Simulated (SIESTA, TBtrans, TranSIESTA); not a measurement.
# 5 atomic layers of AlAs(001), As-terminated, between Al(100) leads: electron transport, part 5 of 5

A study of how the conductance of 5 atomic layers of AlAs(001), As-terminated, between Al(100) leads changes with the level of theory. The current runs along the third cell vector; the first and last atoms are layers of the leads.

SIESTA 5.4.2, TranSIESTA 5.4.2 and TBtrans 5.4.2; PBE, numerical atomic orbitals (DZP), PseudoDojo norm-conserving files converted to PSML; other levels are named step by step (the session's first sound run).

So far, conductance (G₀): step 4 (transmission at zero bias, case PBE, DZP) 0.322; step 7 (LDA PseudoDojo norm-conserving, case functional LDA) 0.339; step 9 (case energy shift 0.02 Ry) 0.336; step 11 (case basis SZP) 0.304.

**13. Self-consistent junction, 0 V (run 2)**

This step: PBE, numerical atomic orbitals (DZP), PseudoDojo norm-conserving files converted to PSML; open system by non-equilibrium Green functions (TranSIESTA 5.4.2).

Changed here: bulk no. Taking the junction's own Hamiltonian in the lead layers tests how bulk-like they are.

Contents of DEV.fdf:

```
SystemLabel DEV
NumberOfAtoms 31
NumberOfSpecies 2
%block ChemicalSpeciesLabel
  1 13 Al
  2 33 As
%endblock ChemicalSpeciesLabel
LatticeConstant 1.0 Ang
%block LatticeVectors
  4.040000 0.000000 0.000000
  0.000000 4.040000 0.000000
  0.000000 0.000000 32.862418
%endblock LatticeVectors
AtomicCoordinatesFormat Ang
%block AtomicCoordinatesAndAtomicSpecies
  0.000000 0.000000 1.010000 1
  2.020000 2.020000 1.010000 1
  2.020000 0.000000 3.030000 1
  0.000000 2.020000 3.030000 1
  0.000000 0.000000 5.050000 1
  2.020000 2.020000 5.050000 1
  2.020000 0.000000 7.070000 1
  0.000000 2.020000 7.070000 1
  0.000000 0.000000 9.090000 1
  2.020000 2.020000 9.090000 1
  2.020000 0.000000 11.110000 1
  0.000000 2.020000 11.110000 1
  0.000000 0.000000 12.548749 2
  2.020000 0.000000 13.984979 1
  2.020000 2.020000 15.421209 2
  0.000000 2.020000 16.857439 1
  0.000000 0.000000 18.293669 2
  2.020000 0.000000 19.732418 1
  0.000000 2.020000 19.732418 1
  0.000000 0.000000 21.752418 1
  2.020000 2.020000 21.752418 1
  2.020000 0.000000 23.772418 1
  0.000000 2.020000 23.772418 1
  0.000000 0.000000 25.792418 1
  2.020000 2.020000 25.792418 1
  2.020000 0.000000 27.812418 1
  0.000000 2.020000 27.812418 1
  0.000000 0.000000 29.832418 1
  2.020000 2.020000 29.832418 1
  2.020000 0.000000 31.852418 1
  0.000000 2.020000 31.852418 1
%endblock AtomicCoordinatesAndAtomicSpecies
XC.Functional GGA
XC.Authors PBE
PAO.BasisSize DZP
PAO.EnergyShift 0.01 Ry
PAO.SplitNorm 0.15
Mesh.Cutoff 250 Ry
ElectronicTemperature 300 K
Spin non-polarized
MaxSCFIterations 200
SCF.MustConverge true
SCF.DM.Tolerance 0.002
SCF.H.Tolerance 0.03 eV
TS.SCF.DM.Tolerance 0.0001
TS.SCF.H.Tolerance 2.205e-04 Ry
SCF.Mixer.Method Pulay
SCF.Mixer.Weight 0.05
SCF.Mixer.History 10
WriteMullikenPop 1
%block kgrid.MonkhorstPack
  6 0 0 0.0
  0 6 0 0.0
  0 0 2 0.0
%endblock kgrid.MonkhorstPack
%block TS.Elecs
  Left
  Right
%endblock TS.Elecs
%block TS.Elec.Left
  HS ELEC.TSHS
  chemical-potential Left
  semi-inf-direction -A3
  electrode-position 1
  bulk false
  Eta 0.0001 eV
  Out-of-core true
  tbt.Out-of-core false
%endblock TS.Elec.Left
%block TS.Elec.Right
  HS ELEC.TSHS
  chemical-potential Right
  semi-inf-direction +A3
  electrode-position end -1
  bulk false
  Eta 0.0001 eV
  Out-of-core true
  tbt.Out-of-core false
%endblock TS.Elec.Right
%block TS.ChemPots
  Left
  Right
%endblock TS.ChemPots
%block TS.ChemPot.Left
  mu V/2
  contour.eq
    begin
      C-Left
      T-Left
    end
%endblock TS.ChemPot.Left
%block TS.Contour.C-Left
  part circle
  from -60.0 eV + V/2 to -10 kT + V/2
  points 40
  method g-legendre
%endblock TS.Contour.C-Left
%block TS.Contour.T-Left
  part tail
  from prev to inf
  points 10
  method g-fermi
%endblock TS.Contour.T-Left
%block TS.ChemPot.Right
  mu -V/2
  contour.eq
    begin
      C-Right
      T-Right
    end
%endblock TS.ChemPot.Right
%block TS.Contour.C-Right
  part circle
  from -60.0 eV - V/2 to -10 kT - V/2
  points 40
  method g-legendre
%endblock TS.Contour.C-Right
%block TS.Contour.T-Right
  part tail
  from prev to inf
  points 10
  method g-fermi
%endblock TS.Contour.T-Right
TS.Elecs.Neglect.Principal true
TS.Contours.Eq.Pole 2.5 eV
%block TS.Contours.nEq
  neq
%endblock TS.Contours.nEq
%block TS.Contour.nEq.neq
  part line
  from -|V|/2 - 5 kT to |V|/2 + 5 kT
  delta 0.02 eV
  method mid-rule
%endblock TS.Contour.nEq.neq
Diag.ParallelOverK true
SaveElectrostaticPotential true
DM.UseSaveDM true
SolutionMethod transiesta
TS.Voltage 0 eV
TS.SCF.dQ.Converge false
TS.Contours.nEq.Eta 0.005 eV
```

Command:

```console
$ OMP_NUM_THREADS=1 mpirun -n 4 siesta DEV.fdf > dzp.v0.scf0.out
```

The log of the run:

```text
[...]
initatomlists: Number of atoms, orbitals, and projectors:     31   418   558
siesta: k-grid: Number of k-points = 46
ts: Voltage                                         =    0.0000 Volts
Attempting to read DM, EDM from TSDE file... Failed...
Attempting to read DM from file... Failed...
InitMesh: MESH = 40 x 40 x 320 = 512000
[...]
iscf     Eharris(eV)        E_KS(eV)     FreeEng(eV)     dDmax    Ef(eV) dHmax(eV)
[...]
ts-scf:   23   -10432.794194   -10432.763578   -10432.763578  0.000144 -4.872514  0.005944
ts-q:    78.200    21.378     2.294    21.365     2.333 -0.104E+01
ts-scf:   24   -10432.666187   -10432.716915   -10432.716915  0.000244 -4.872514  0.030832
ts-q:    78.204    21.380     2.294    21.367     2.333 -0.103E+01
ts-scf:   25   -10432.807130   -10432.760172   -10432.760172  0.000245 -4.872514  0.002412
ts-q:    78.204    21.380     2.294    21.367     2.333 -0.103E+01
ts-scf:   26   -10432.767026   -10432.763441   -10432.763441  0.000051 -4.872514  0.001722
[...]
SCF Convergence by DM+H criterion
max |DM_out - DM_in|         :     0.0000509395
max |H_out - H_in|      (eV) :     0.0017218840
     Q(TS) - Q(dev)          :    -1.0292307907
SCF cycle converged after 26 iterations
Total charge                  [Q]  :    127.97077
Excess charge                [dQ]  : -1.02923E+00
siesta:         Total =  -10411.926359
siesta:         Fermi =      -4.872514
Job completed
```

The job ended after 7 min (4 MPI ranks of Arm Neoverse V1, shared host; peak memory 1.6 GiB).

The run finished with changed settings (bulk = false); it serves as a test.

The cycle met its tolerances with 1.0 electrons missing, so this case is not a sound solution and its transmission is not used. The charge balance is the check that shows it.

Side by side:

```
                            quantity  this run  sound run  difference
excess charge of the open region (e)     -1.03    0.00329       -1.03
```

The two runs differ clearly in the excess charge of the open region: -1.03 e against 0.00329 e.

**14. Transmission at zero bias**

This step: PBE, numerical atomic orbitals (DZP), PseudoDojo norm-conserving files converted to PSML; open system by non-equilibrium Green functions (TBtrans 5.4.2).

Contents of TBT.fdf:

```
TS.Voltage 0 eV
%block TBT.k
  12 0 0 0.0
  0 12 0 0.0
  0 0 1 0.0
%endblock TBT.k
%block TBT.Contour.line
  from -1.02 eV to 1.02 eV
  delta 0.04 eV
  method mid-rule
%endblock TBT.Contour.line
TBT.T.Bulk true
TBT.DOS.Gf true
TBT.T.Eig 0
TBT.Elecs.Eta 0.0001 eV
%include DEV.fdf
```

Command:

```console
$ OMP_NUM_THREADS=1 mpirun -n 4 tbtrans TBT.fdf > dzp.v0.tbt0.out
```

The log of the run:

```text
[set-up: chosen lines alone; mixer, timer, moment and ruler lines and repeats of a warning are left out throughout]
                           *  WELCOME TO TBtrans  *
reinit: Reading from file TBT.fdf
reinit: System Label: DEV
tbt: Number of transport k-points = 74
tbt: Electronic temperature (reference)             =  300.0000 K
tbt: No applied bias
tbt:           >> Electrodes <<
tbt: >> Left
tbt:   Chemical shift                               =    0.000000 eV
tbt:   Electronic temperature                       =  300.000000 K
tbt:   Electrode self-energy imaginary Eta          =  0.1000E-03 eV
tbt: >> Right
tbt:   Chemical shift                               =    0.000000 eV
tbt:   Electronic temperature                       =  300.000000 K
tbt:   Electrode self-energy imaginary Eta          =  0.1000E-03 eV
ts:              >> TBtrans contour <<
 Left principal cell is perfect!
 Right principal cell is perfect!
Region (15): [A]-device
  [ 9 -- 23 ]
  [ 1 -- 8 ]
  [ 9 -- 14 ]
  [ 24 -- 31 ]
  [ 17 -- 23 ]
Region (3): [TRI] device region
tbt: [memory] sum of electrode and sparse: 24.060 MB
tbt: Estimated file size of DEV.TBT.nc: 6.069 MB
[...]
Currents (ensure entire Fermi function window):
Left -> Right, V [V] / I [A]:  0.00000     V /  0.00000     A
Left -> Right, V [V] / P [W]:  0.00000     V /  0.00000     W
```

It took 2.4 min on 4 MPI ranks; peak memory 0.26 GiB.

The run finished with changed settings (bulk = false); it serves as a test.

The cycle met its tolerances with 1.0 electrons missing, so this case is not a sound solution and its transmission is not used. The charge balance is the check that shows it.

The two runs compared:

```
                       quantity  this run  sound run  difference
transmission at the Fermi level   0.25971    0.30940     -0.0497
               conductance (G₀)   0.26803    0.32181     -0.0538
    conductance per area (S/m²)  1.272e14   1.528e14     -2.6e13
```

The two runs differ clearly in the conductance: 0.268 G₀ against 0.322 G₀.

**15. Outcome**

```json
{
  "conductance, PBE, DZP": "0.322 G₀",
  "conductance, functional LDA": "0.339 G₀",
  "conductance, energy shift 0.02 Ry": "0.336 G₀",
  "conductance, basis SZP": "0.304 G₀"
}
```

The conductance is 0.322 G0 by PBE, DZP and spans 0.304 (basis SZP) to 0.339 G0 (functional LDA) over the 4 levels of the ladder counted here; side tests aren't counted. So the choice hardly matters here. In the case PBE, DZP the junction passes 10.0 % of what the lead's channels allow. Among rungs that give a conductance the cost spans 14 to 40 core-minutes on shared hosts, where costs within about 30 % count as alike and the number of cycles enters too; among the ladder's rungs the cheapest within 10 % of the conductance by PBE, DZP is basis SZP, a match at the Fermi level that need not hold over the whole curve. The geometry stands as built, unrelaxed; at zero bias the first case bears forces up to 2.5 eV/Å on atoms away from the electrode layers. The transverse mesh and the energy step were not refined, so the conductance is not shown to be converged. TranSIESTA warns that the electrodes have fewer than the 20 k-points along the current that it recommends. The barrier is strained to the lead's lattice, with one termination and registry; semilocal functionals give it too small a gap. Of the session's 18 records, 5 are not shown: repeated electrode runs and relaxations, cycles of the same form as earlier ones, some side tests of settings, or summaries that rest on unsound runs.

[Logs are printed without paths, hosts, clocks, repeated set-up lines and the standing remarks that a program may print on its own settings, such as how far it seeks lower states.]

[Hosts, paths, dates, database ids (printed as entryN), source tags and the programs' standing remarks are cut or masked in the printed files.]

[The hand estimate by Mott's formula is printed only where it lies within 25 % of the full integral.]
